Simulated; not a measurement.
## Scatterers in a linear C chain

Which defect blocks the current most, and in which spin?

Method: DFT RPBE, plane waves, PAW; relaxation of a chain's period, in the first sound run; inputs show where later runs differ.

## 1. The structure

The cell holds 1 atom: 1 C. Cell: a = 7.500 Å, b = 7.500 Å, c = 1.414 Å, α = 90.0°, β = 90.0°, γ = 90.0°. Vacuum lies along a and b. The structure's axis is c.

Coordinates:

```cif
data_structure
_symmetry_space_group_name_H-M 'P 1'
_symmetry_Int_Tables_number 1
_cell_length_a 7.5000
_cell_length_b 7.5000
_cell_length_c 1.4136
_cell_angle_alpha 90.000
_cell_angle_beta 90.000
_cell_angle_gamma 90.000
_cell_volume 79.52
loop_
_atom_site_label
_atom_site_type_symbol
_atom_site_fract_x
_atom_site_fract_y
_atom_site_fract_z
_atom_site_occupancy
C1 C 0.50000 0.50000 0.00000 1
```

## 2. Relaxing the period

Band widths follow the bond lengths, so the chain is relaxed first. The atoms and the third cell vector are free; the box across stays fixed as vacuum. Moments are seeded so that a magnetic state can form if it lies lower. A Fermi-Dirac smearing is set since the result may be a metal. The pressure printed is a third of the stress's trace over the whole box, vacuum included; only the stress along the axis is relaxed.

input.yaml

```yaml
crystal:
  lattice:
    - [7.5, 0.0, 0.0]
    - [0.0, 7.5, 0.0]
    - [0.0, 0.0, 1.4136]
  atoms:
    - { symbol: C, position: [0.5, 0.5, 0.0], spin: 0.3 }
magnetization:
  spin_polarized: true
kpoints:
  mp_grid: { grid: [1, 1, 57] }
scf:
  occupations: { method: fermi_dirac, width: 0.05 }
hamiltonian:
  xc: rpbe
relax:
  cell: { fix: [a, b, alpha, beta, gamma] }
  max_steps: 60
```

Run with:

```bash
> dft run input.yaml --threads 4 --pin off --max-ram 8192MiB --backend cpu --events-out ev --progress --plain --runs-dir out
```

Numbers of over 12 decimals in the logs are rounded to 6 here.

The log of the run:

```text
Engine: dft, aarch64-unknown-linux-gnu
Pseudopotentials: kind: paw
Pseudopotential: C, paw, valence charge 4, recommended cutoff 420 eV (normal), C.paw
Functional definition: RPBE
  parameter kappa = 0.804
  parameter beta = 0.066725
  exchange = rpbe_x(kappa = kappa, mu = beta*pi^2/3)
  correlation = pbe_c(beta = beta)
Crystal: 1 atoms, lattice volume = 79.515 Å³
Basis set: ecut = 420 eV, 1581 PW (Γ), exchange–correlation on 108×108×20 points (8 copies of the dense FFT grid, shifted against one another)
Bands: 7, of which v1, the nominal top of the filled ones, is band 2 counted from 1 (1 counted from 0)
Symmetry: 16 space group operations
Space group: P4/mmm (ITA 123), of the structure as read, at distance tolerance 4.3e-5 Å
Magnetic group: BNS 123.339 (UNI 999), of the structure as read, at distance tolerance 4.3e-5 Å
k-points: 29 of 57
Non-local potential: C, projectors of the file, l = 0: 2, l = 1: 2, l = 2: 1
PAW form: soft (Blöchl's): semilocal exchange-correlation on the pseudo side does not see the compensation charge
PAW frozen core: C, regenerated for the run's functional, and the local potential with it (the file was generated under x = pbe(κ = 0.804, μ = 0.219515), c = pbe(β = 0.066725))
PAW one-centre angular grid: C, 110 points (default); XC on 64 Gauss nodes
Initial density: superposition of atomic densities (neutral atoms: chi_scale 0, normalization atom)
Starting moments: Σ|m| = 0.3 μB on 1 of 1 site
Initial wavefunctions: pseudopotential atomic-orbital guess
Functional: x = rpbe, c = pbe(β = 0.066725)
SCF iter   1: F=—  HF=-251.133763 eV  |F-HF|=—  |Δ(HF+E_count)|=         —  Δρ=1.97e-2 (↑1.32e-2 ↓1.97e-2)  dr2=7.22e-1  dr2_m=2.93e-2  M=0.042 μB ∫|m|=0.044 μB  β_m=0.30  ethr=3.10e-3  ⟨swp⟩=6.3  Hψ=3240  notcnv=0
preconditioner: auto → none  [insulator: Δε(μ)=0.443 eV  Ē_g=16.022 eV  σ=0.050 eV  W_gap=0.55  n_scr=8 (ndim 8)  ℏωp=7.2 eV  f_vac=0.680  D(μ)=0.42/eV (n_scr^D=4)  ε∞_Penn≈1.2]
SCF iter   2: F=—  HF=-250.938521 eV  |F-HF|=—  |Δ(HF+E_count)|=   1.95e-1  Δρ=1.21e-2 (↑8.27e-3 ↓1.21e-2)  dr2=2.14e-1  dr2_m=1.57e-2  M=0.036 μB ∫|m|=0.037 μB  β_m=0.30  ethr=3.10e-3  ⟨swp⟩=3.0  Hψ=1234  notcnv=0  defer=31
SCF iter   3: F=—  HF=-250.872815 eV  |F-HF|=—  |Δ(HF+E_count)|=   6.57e-2  Δρ=4.55e-3 (↑4.55e-3 ↓3.73e-3)  dr2=8.24e-3  dr2_m=7.97e-3  M=0.034 μB ∫|m|=0.035 μB  β_m=0.30  ethr=3.10e-3  ⟨swp⟩=2.2  Hψ=727  notcnv=0  defer=31
SCF iter   4: F=—  HF=-250.876188 eV  |F-HF|=—  |Δ(HF+E_count)|=   3.37e-3  Δρ=2.62e-3 (↑2.14e-3 ↓2.62e-3)  dr2=5.49e-4  dr2_m=4.04e-3  M=0.033 μB ∫|m|=0.033 μB  β_m=0.30  ethr=2.06e-4  ⟨swp⟩=2.8  Hψ=714  notcnv=0  defer=43
SCF iter   5: F=—  HF=-250.877745 eV  |F-HF|=—  |Δ(HF+E_count)|=   1.56e-3  Δρ=1.74e-3 (↑1.74e-3 ↓1.72e-3)  dr2=5.71e-6  dr2_m=2.18e-3  M=0.030 μB ∫|m|=0.030 μB  β_m=0.30  ethr=1.37e-5  ⟨swp⟩=2.7  Hψ=577  notcnv=0  defer=43
SCF iter   6: F=—  HF=-250.878695 eV  |F-HF|=—  |Δ(HF+E_count)|=   9.50e-4  Δρ=1.30e-3 (↑1.29e-3 ↓1.30e-3)  dr2=7.73e-7  dr2_m=1.22e-3  M=0.027 μB ∫|m|=0.027 μB  β_m=0.30  ethr=1.43e-7  ⟨swp⟩=2.1  Hψ=751  notcnv=0  defer=43
SCF iter   7: F=—  HF=-250.879226 eV  |F-HF|=—  |Δ(HF+E_count)|=   5.31e-4  Δρ=9.94e-4 (↑9.94e-4 ↓9.94e-4)  dr2=3.83e-9  dr2_m=7.20e-4  M=0.024 μB ∫|m|=0.024 μB  β_m=0.30  ethr=1.93e-8  ⟨swp⟩=2.2  Hψ=503  notcnv=0  defer=43
Mixer restart at iter 7: flushing history
spin-set hold released at iteration 7 (site moments contracting): the magnetisation degrees of freedom join the quasi-Newton model from the next iteration; the mixer history was flushed
SCF iter   8: F=—  HF=-250.879542 eV  |F-HF|=—  |Δ(HF+E_count)|=   3.16e-4  Δρ=7.77e-4 (↑7.77e-4 ↓7.77e-4)  dr2=1.86e-9  dr2_m=4.40e-4  M=0.021 μB ∫|m|=0.021 μB  β_m=0.60  ethr=9.58e-11  ⟨swp⟩=3.3  Hψ=634  notcnv=0  defer=43
SCF iter   9: F=—  HF=-250.880099 eV  |F-HF|=—  |Δ(HF+E_count)|=   5.56e-4  Δρ=1.77e-4 (↑1.77e-4 ↓1.77e-4)  dr2=7.33e-11  dr2_m=2.28e-5  M=0.007 μB ∫|m|=0.007 μB  β_m=0.82  ethr=4.64e-11  ⟨swp⟩=4.1  Hψ=835  notcnv=0  defer=43
SCF iter  10: F=—  HF=-250.880134 eV  |F-HF|=—  |Δ(HF+E_count)|=   3.56e-5  Δρ=3.86e-5 (↑3.85e-5 ↓3.86e-5)  dr2=6.26e-11  dr2_m=1.09e-6  M=0.001 μB ∫|m|=0.001 μB  β_m=0.91  ethr=1.83e-12  ⟨swp⟩=4.7  Hψ=800  notcnv=0  defer=43
SCF iter  11: F=—  HF=-250.880136 eV  |F-HF|=—  |Δ(HF+E_count)|=   2.10e-6  Δρ=3.51e-6 (↑3.51e-6 ↓3.32e-6)  dr2=6.90e-11  dr2_m=8.49e-9  M=-0.000 μB ∫|m|=0.000 μB  β_m=0.96  ethr=1.56e-12  ⟨swp⟩=4.6  Hψ=979  notcnv=0
SCF iter  12: F=—  HF=-250.880136 eV  |F-HF|=—  |Δ(HF+E_count)|=   1.20e-8  Δρ=4.61e-7 (↑4.61e-7 ↓3.43e-7)  dr2=5.73e-11  dr2_m=1.11e-10  M=0.000 μB ∫|m|=0.000 μB  β_m=0.82  ethr=1.56e-12  ⟨swp⟩=3.1  Hψ=799  notcnv=0
SCF iter  13: F=—  HF=-250.880136 eV  |F-HF|=—  |Δ(HF+E_count)|=  2.12e-10  Δρ=1.30e-7 (↑1.01e-7 ↓1.30e-7)  dr2=2.87e-12  dr2_m=9.39e-12  M=0.000 μB ∫|m|=0.000 μB  β_m=0.74  ethr=1.43e-12  ⟨swp⟩=2.0  Hψ=679  notcnv=0
SCF iter  14: F=-250.880136 eV  HF=-250.880136 eV  |F-HF|=4.26e-13  |Δ(HF+E_count)|=  2.06e-11  Δρ=1.91e-8 (↑1.80e-8 ↓1.91e-8)  dr2=7.54e-15  dr2_m=2.48e-13  M=0.000 μB ∫|m|=0.000 μB  ethr=1.00e-12  ⟨swp⟩=2.0  Hψ=650  notcnv=0
WARN: the starting moments were not kept: the SCF closed with an absolute magnetisation of 9.0e-7 μB, where they sum to 0.3 μB in size (1 site). That is at most 0.1 of that sum. Measured as dr2_m measures the in/out step, that magnetisation stands 4.2e-13 eV from none, at or under the dr2_threshold of 1.0e-7 eV: it is no larger than a step whose dr2_m would equal this threshold. The system may hold no moment; this SC [...]
SCF 1 converged in 14 iterations: F = -250.880136 eV  dr2 = 7.54e-15
  greatest PAW one-centre occupation: 0.631 electrons in one spin orbital (limit 2), on the C atom at site 0 (counted from 0), in its partial waves of l = 0
relax step   1: F+E_penalty+E_count = -250.88013638 eV  Δ(F+E_penalty+E_count) = +0.000e0 eV  max|allowed force component| = 0.000e0 eV/Å  Δτ_max = 0.0000 Å  P = -6.378 GPa  Ω = 79.515 Å³  fix = [a, b, alpha, beta, gamma]  reactions: a +0.021, b +0.021 GPa  (14 SCF iters, dr2 threshold 1.00e-7 eV, accepted)
Crystal: 1 atoms, lattice volume = 75.639 Å³
Basis set: ecut = 420 eV, 1501 PW (Γ), exchange–correlation on 108×108×20 points (8 copies of the dense FFT grid, shifted against one another)
Initial density: handed on by an earlier stage of this run
Starting moments: Σ|m| = 0.3 μB on 1 of 1 site; this step starts from the density that it was given
Initial wavefunctions: those handed on with the density
iter 1 solved again at ethr=1.70e-3 eV; its pass at ethr=3.10e-3 eV (dr2=6.80e-2 eV) is discarded
[...]
iter 6 did not close the SCF: its close was put off for a magnetic moment that had not settled (scf_convergence_deferred on its scf_iter line)
SCF iter   6: F=-251.357437 eV  HF=-251.357437 eV  |F-HF|=1.61e-8  |Δ(HF+E_count)|=   4.91e-7  Δρ=6.36e-6 (↑4.36e-6 ↓6.36e-6)  dr2=4.64e-9  dr2_m=1.63e-8  M=0.000 μB ∫|m|=0.000 μB  β_m=0.96  ethr=3.20e-10  ⟨swp⟩=4.2  Hψ=950  notcnv=0
iter 7 did not close the SCF: its close was put off for a magnetic moment that had not settled (scf_convergence_deferred on its scf_iter line)
SCF iter   7: F=-251.357437 eV  HF=-251.357437 eV  |F-HF|=8.48e-11  |Δ(HF+E_count)|=   3.49e-8  Δρ=7.12e-7 (↑7.12e-7 ↓4.20e-7)  dr2=1.45e-10  dr2_m=1.49e-10  M=0.000 μB ∫|m|=0.000 μB  β_m=0.94  ethr=1.16e-10  ⟨swp⟩=1.6  Hψ=1174  notcnv=0
SCF iter   8: F=-251.357437 eV  HF=-251.357437 eV  |F-HF|=4.26e-13  |Δ(HF+E_count)|=  2.70e-10  Δρ=7.70e-8 (↑7.70e-8 ↓3.03e-8)  dr2=2.22e-12  dr2_m=9.17e-13  M=0.000 μB ∫|m|=0.000 μB  ethr=3.63e-12  ⟨swp⟩=1.0  Hψ=1101  notcnv=0
the starting moments were not kept: the SCF closed with an absolute magnetisation of 1.2e-6 μB, where they sum to 0.3 μB in size (1 site). That is at most 0.1 of that sum. Measured as dr2_m measures the in/out step, that magnetisation stands 8.3e-13 eV from none, at or under the dr2_threshold of 1.0e-7 eV: it is no larger than a step whose dr2_m would equal this threshold.
SCF 3 converged in 8 iterations: F = -251.357437 eV  dr2 = 2.22e-12
  greatest PAW one-centre occupation: 0.701 electrons in one spin orbital (limit 2), on the C atom at site 0 (counted from 0), in its partial waves of l = 0
relax step   3: F+E_penalty+E_count = -251.35743667 eV  Δ(F+E_penalty+E_count) = -1.093e-1 eV  max|allowed force component| = 0.000e0 eV/Å  Δτ_max = 0.0000 Å  P = +0.835 GPa  Ω = 71.762 Å³  energy of the carried Pulay correction = +1.973e-3 eV  fix = [a, b, alpha, beta, gamma]  reactions: a +0.033, b +0.033 GPa  (8 SCF iters, dr2 threshold 1.00e-7 eV, accepted)
[...]
relax step   4: F+E_penalty+E_count = -251.36195796 eV  Δ(F+E_penalty+E_count) = -4.521e-3 eV  max|allowed force component| = 0.000e0 eV/Å  Δτ_max = 0.0000 Å  P = +0.010 GPa  Ω = 72.394 Å³  energy of the carried Pulay correction = +1.801e-3 eV  fix = [a, b, alpha, beta, gamma]  reactions: a +0.033, b +0.033 GPa  (7 SCF iters, dr2 threshold 1.00e-7 eV, accepted)
[...]
relax step   5: F+E_penalty+E_count = -251.36087092 eV  Δ(F+E_penalty+E_count) = +1.087e-3 eV  max|allowed force component| = 0.000e0 eV/Å  Δτ_max = 0.0000 Å  P = -0.010 GPa  Ω = 72.394 Å³  fix = [a, b, alpha, beta, gamma]  reactions: a +0.016, b +0.016 GPa  stress off target by 6.12e-2 GPa on what of the cell is left free  SCF on the basis re-selected at this cell (its energy is not comparable with the rows above)  (5 SCF iters)
[...]
relax step   6: F+E_penalty+E_count = -251.36087879 eV  Δ(F+E_penalty+E_count) = -7.872e-6 eV  max|allowed force component| = 0.000e0 eV/Å  Δτ_max = 0.0000 Å  P = +0.010 GPa  Ω = 72.378 Å³  energy of the carried Pulay correction = +4.798e-6 eV  fix = [a, b, alpha, beta, gamma]  reactions: a +0.016, b +0.016 GPa  (6 SCF iters, dr2 threshold 9.37e-9 eV, accepted)
iter 1 solved again at ethr=7.30e-8 eV; its pass at ethr=3.10e-3 eV (dr2=2.92e-6 eV) is discarded
SCF iter   1: F=—  HF=-251.360878 eV  |F-HF|=—  |Δ(HF+E_count)|=         —  Δρ=2.30e-7 (↑2.30e-7 ↓2.30e-7)  dr2=2.17e-11  dr2_m=1.74e-13  M=0.000 μB ∫|m|=0.000 μB  β_m=0.30  ethr=7.30e-8  ⟨swp⟩=3.3  Hψ=4389  notcnv=0
eigensolver tolerance schedule: the retry pair's looser diagonalisation over-reported the residual by 134870.46 of it (diagonalisation noise at an unbounded share of the residual, at the tolerance the schedule requests for it); recorded, not acted on — ethr = c·dr2/N_el stays at c = 1.0e-1
preconditioner: auto → none  [insulator: Δε(μ)=0.738 eV  Ē_g=19.003 eV  σ=0.050 eV  W_gap=0.75  n_scr=12 (ndim 8)  ℏωp=8.7 eV  f_vac=0.732  D(μ)=0.53/eV (n_scr^D=4)  ε∞_Penn≈1.2]
SCF iter   2: F=—  HF=-251.360878 eV  |F-HF|=—  |Δ(HF+E_count)|=   3.70e-7  Δρ=1.74e-7 (↑1.71e-7 ↓1.74e-7)  dr2=9.94e-12  dr2_m=1.21e-13  M=0.000 μB ∫|m|=0.000 μB  β_m=0.34  ethr=1.00e-12  ⟨swp⟩=3.7  Hψ=1544  notcnv=0
SCF iter   3: F=-251.360878 eV  HF=-251.360878 eV  |F-HF|=3.47e-11  |Δ(HF+E_count)|=  3.93e-11  Δρ=1.19e-7 (↑1.16e-7 ↓1.19e-7)  dr2=4.05e-12  dr2_m=8.65e-14  M=0.000 μB ∫|m|=0.000 μB  ethr=1.00e-12  ⟨swp⟩=3.6  Hψ=1271  notcnv=0
the starting moments were not kept: the SCF closed with an absolute magnetisation of 4.3e-7 μB, where they sum to 0.3 μB in size (1 site). That is at most 0.1 of that sum. Measured as dr2_m measures the in/out step, that magnetisation stands 1.0e-13 eV from none, at or under the dr2_threshold of 1.0e-11 eV: it is no larger than a step whose dr2_m would equal this threshold.
SCF 7 converged in 3 iterations: F = -251.360878 eV  dr2 = 4.05e-12
relax step   7: F+E_penalty+E_count = -251.36087757 eV  Δ(F+E_penalty+E_count) = +1.227e-6 eV  max|allowed force component| = 0.000e0 eV/Å  Δτ_max = 0.0000 Å  P = +0.010 GPa  Ω = 72.378 Å³  fix = [a, b, alpha, beta, gamma]  reactions: a +0.016, b +0.016 GPa  stress off target by 1.60e-3 GPa on what of the cell is left free  SCF on the basis re-selected at this cell (its energy is not comparable with the rows above)  (3 SCF iters)
basis re-selected at this cell: Δ(F+E_penalty+E_count) = +1.227e-6 eV, ΔP = +0.000 GPa vs the last step (what re-selecting the basis moved, of the pressure what is left beyond the Pulay correction that the steps carried, after the strain that the cell walked since its last selection, with what the two solves' SCF thresholds leave and, on support functions, any second-order correction that the steps lacked; it is no measure of the basis error at this ecutwfc). This SCF's stress stands 1.60e-3 GPa from its target on what of the cell is left free (relax.cell.stress_tol is 5.00e-2 GPa) and its largest allowed force component is 0.00e0 eV/Å (relax.f_tol is 1.00e-2 eV/Å): [rest of the remark cut]
SCF converged after 3 iterations
Magnetization: 0.0000 μB (2.0000 up, 2.0000 down)
Absolute magnetization: 0.0000 μB (∫|ρ↑−ρ↓|, with the PAW one-centre terms)
Spin contamination: 0.0000 ħ² per cell (⟨S²⟩ above its minimum at these occupations)
Per-site moments (μB) at R_I (Å): [(1.329242377121362e-7, 0.530775)]
Free energy (F): -251.360878 eV
Harris-Foulkes:  -251.360878 eV  (|F-HF|=3.47e-11)
Internal energy: -251.356931 eV  (E = F + TS)
E sigma→0 (E₀):  -251.358904 eV
Entropy (-TS):   -0.003946 eV (-3.946 meV/atom)
Fermi energy:    -3.858383 eV
--- Per-component energies (eV) ---
  E_band       = -47.991397
  E_kinetic    = 88.162845
  E_local      = -459.813233  (includes V_loc(G=0)·N_el)
  E_nonlocal   = 27.198636
  E_hartree    = 180.253739
  E_xc         = -46.862544
  E_vxc        = -57.633364  (∫ρ·V_xc dr)
  E_paw        = -100.504069  (= ΣΔE_a)
  E_vpaw       = -6.413779  (= ΣTr[D̂ρ^β])
  E_aug_tail   = 0.000008  (compensation charges beyond the density's cutoff)
  E_ewald      = 60.222501
  E_core_change = -0.014814  (= ΣΔE_core)
  E_smearing   = -0.003946  (= −TS)
  E_closure    = 0.000000  (closes the sum)
  Σ components = -251.360878   (vs F -251.360878, Δ=0.00e0)
--- Forces (eV/Å), atoms counted from 1 ---
  atom   1  C      0.00000000     0.00000000     0.00000000
  max |Σ_I F_I| component: 8.68e-30 eV/Å
--- Stress (GPa, compression-positive) ---
        0.015568       0.000000       0.000000
        0.000000       0.015568       0.000000
        0.000000       0.000000      -0.001597
  P = ⅓ Tr σ = 0.0098 GPa (0.098 kbar)
--- Relaxed structure (5 steps of the walk, 5 accepted, 2 SCFs on fresh bases) ---
  F+E_penalty+E_count = -251.36087757 eV   max|allowed force component| = 0.000e0 eV/Å   (the final SCF, on the basis selected at the relaxed cell)
  cell:  # Å, volume = 72.3784 Å³
    - [7.5, 0.0, 0.0]
    - [0.0, 7.5, 0.0]
    - [0.0, 0.0, 1.286728]
  atoms:
    - { symbol: C, position: [0.5, 0.5, 0.0] }
```

Elapsed: 5.5 s, on 4 threads of Arm Neoverse V1, shared host; peak memory 0.31 GiB.

Step by step:

```tsv
step	energy less that of the first step (eV)	largest force component (eV/Å)	pressure (GPa)	volume (Å³)
1	0.0000	0.0000	-6.38	79.52
2	-0.3680	0.0000	-3.50	75.64
3	-0.4773	0.0000	0.84	71.76
4	-0.4818	0.0000	0.01	72.39
5*	-0.4807	0.0000	-0.01	72.39
6	-0.4807	0.0000	0.01	72.38
7*	-0.4807	0.0000	0.01	72.38
```

Relaxation steps marked * repeat the geometry before them on a plane-wave basis chosen anew for their cell, so energy and pressure can jump there.

```tsv
cell as run	before	after	change
c (Å)	1.414	1.287	-9.0 %
```

Final coordinates:

```
C
1.0
     7.50000    0.00000    0.00000
     0.00000    7.50000    0.00000
     0.00000    0.00000    1.28673
C
1
Direct
  0.50000 0.50000 0.00000
```

This step gave:

* energy at zero smearing: -251.3589 eV
* cell length along the wire: 1.287 Å

The cell's length comes to 1.287 Å with no moment.

## 3. The wire at its relaxed period

This step: DFT RPBE, plane waves, PAW; channels and complex bands of a perfect chain.

At the relaxed period the Bloch states of the perfect chain are found at each energy: those that move forward count the open channels, and those that decay describe how a disturbance dies away inside the wire itself. An energy step of 0.035 eV is under the 0.039 eV that the program asks for its thermal average at 300 K.

input.yaml, the sections that differ from step 2:

```yaml
crystal:
  lattice:
    - [7.5, 0.0, 0.0]
    - [0.0, 7.5, 0.0]
    - [0.0, 0.0, 1.2867277183]
  atoms:
    - { symbol: C, position: [0.5, 0.5, 0.0] }
kpoints:
  mp_grid: { grid: [1, 1, 63] }
output:
  transmission:
    e_range: [-2, 2]
    de: 0.035
    kmesh: [1, 1]
    reduced_basis: true
    leads: [[0, 0]]
# scf, hamiltonian: as in step 2
# magnetization: removed
# relax: removed
```

The log of the run:

```text
[...]
Crystal: 1 atoms, lattice volume = 72.378 Å³
Basis set: ecut = 420 eV, 1405 PW (Γ)
Bands: 6, of which v1, the nominal top of the filled ones, is band 2 counted from 1 (1 counted from 0)
Symmetry: 16 space group operations
[...]
k-points: 32 of 63
[...]
SCF iter   1: F=—  HF=-251.361699 eV  |F-HF|=—  |Δ(HF+E_count)|=         —  Δρ=2.56e-3  dr2=1.70e-3  ethr=1.77e-3  ⟨swp⟩=5.5  Hψ=1633  notcnv=0
[...]
SCF iter   6: F=-251.361294 eV  HF=-251.361294 eV  |F-HF|=5.71e-11  |Δ(HF+E_count)|=   4.34e-9  Δρ=1.67e-7  dr2=1.14e-11  ethr=5.01e-11  ⟨swp⟩=2.8  Hψ=767  notcnv=0
SCF 1 converged in 6 iterations: F = -251.361294 eV  dr2 = 1.14e-11
[...]
transmission: 2 of 12 steps passed
transmission: 4 of 12 steps passed
[...]
transmission: 12 of 12 steps passed
SCF converged after 6 iterations
Free energy (F): -251.361294 eV
[...]
Internal energy: -251.357723 eV  (E = F + TS)
E sigma→0 (E₀):  -251.359508 eV
Entropy (-TS):   -0.003571 eV (-3.571 meV/atom)
Fermi energy:    -3.622392 eV
[...]
--- Band table (eV; the first three rows and the last of 32) ---
[...]
--- Transmission ---
  basis      : 497 plane waves across, 2 finite elements along
  points     : 1, standing for a mesh of 1 x 1
  filling    : by the input's occupations and mesh, since the crystals that have channels conduct as metals do. If one of these is a semiconductor, that mesh has misplaced its level
  energies   : 115 from -2.000000 to 1.990000 eV about the Fermi level, 0.035000 eV apart; the leads are filled to 0.000000 eV, and channels, transmission and decay are at -0.005000 eV
  crystal 0  : C1, at the sites [0, 0], period 1.2867 Å: whole cells are its period
    offset         : up to 0.0000 Å between an atom of the period and one for which it stands
    filled         : 111.2 meV over the level at which it is neutral
    channels       : 2.000000e0 a spin
    conductance    : 2.7549e14 S/m² at 300 K; may be off by some 0.0 % by where its bands' edges are placed, 0.0 % from the distance to neutral
```

Run time: 4.3 s. Hardware: 4 threads; peak memory 0.33 GiB.

In the SCF lines HF is the Harris–Foulkes energy and dr2 the Hartree energy of the density residual, in eV; the loop may stop once dr2 is under the threshold and the program's other checks hold. Hψ counts applications of the Hamiltonian.

Numbers from this step:

- energy at zero smearing: -251.3595 eV
- channels at the energy nearest the Fermi level, one spin: 2
- conductance of the lead as this run defines it: 2.000 G₀
- band gap: 0 eV

The open channels of the lead, one spin stays at 2 for energy from -2 to 1.99 eV.

The slowest values at each energy, most degenerate partners merged, listed up to 1.5 1/Å. Im kz of the slowest decaying states against energy, zero at the Fermi level:

```tsv
energy (eV)	decay 1 (Å⁻¹)	decay 2 (Å⁻¹)	decay 3 (Å⁻¹)	decay 4 (Å⁻¹)
-2.000	0.842	1.25	1.45	1.50
-1.790	0.844	1.23	1.43	1.48
-1.615	0.844	1.21	1.42	1.46
-1.405	0.845	1.19	1.40	1.44
-1.195	0.845	1.16	1.38	1.42
-0.985	0.845	1.14	1.36	1.40
-0.810	0.844	1.12	1.34	1.39
-0.600	0.843	1.09	1.32	1.37
-0.390	0.841	1.06	1.30	1.35
-0.215	0.840	1.04	1.28	1.33
-0.005	0.837	1.01	1.26	1.31
0.205	0.834	0.986	1.24	1.29
0.415	0.831	0.957	1.21	1.27
0.590	0.828	0.932	1.19	1.25
0.800	0.823	0.901	1.17	1.23
1.010	0.819	0.869	1.15	1.20
1.185	0.815	0.841	1.13	1.18
1.395	0.807	0.809	1.10	1.16
1.605	0.771	0.803	1.08	1.14
1.815	0.733	0.797	1.05	1.11
```

By hand: the program gives 2.7549 × 10^14 S/m² over the cell's cross-section of 56.25 Å² = 5.625 × 10^-19 m², so one cell conducts 1.550 × 10^-4 S. Divided by G0 = 2e²/h = 7.748 × 10^-5 S this is 2.00 G0, a resistance of 6.45 kΩ.

At the computed energy nearest the Fermi level there are 2 channels a spin, and the thermal average gives 2.00 G₀.

(Part 1 of 4 ends here.)

[Logs are printed without paths, hosts, clocks, repeated set-up lines and the standing remarks that a program may print on its own settings, such as how far it seeks lower states.]

[Hosts, paths, dates, database ids (printed as entryN), source tags and the programs' standing remarks are cut or masked in the printed files.]
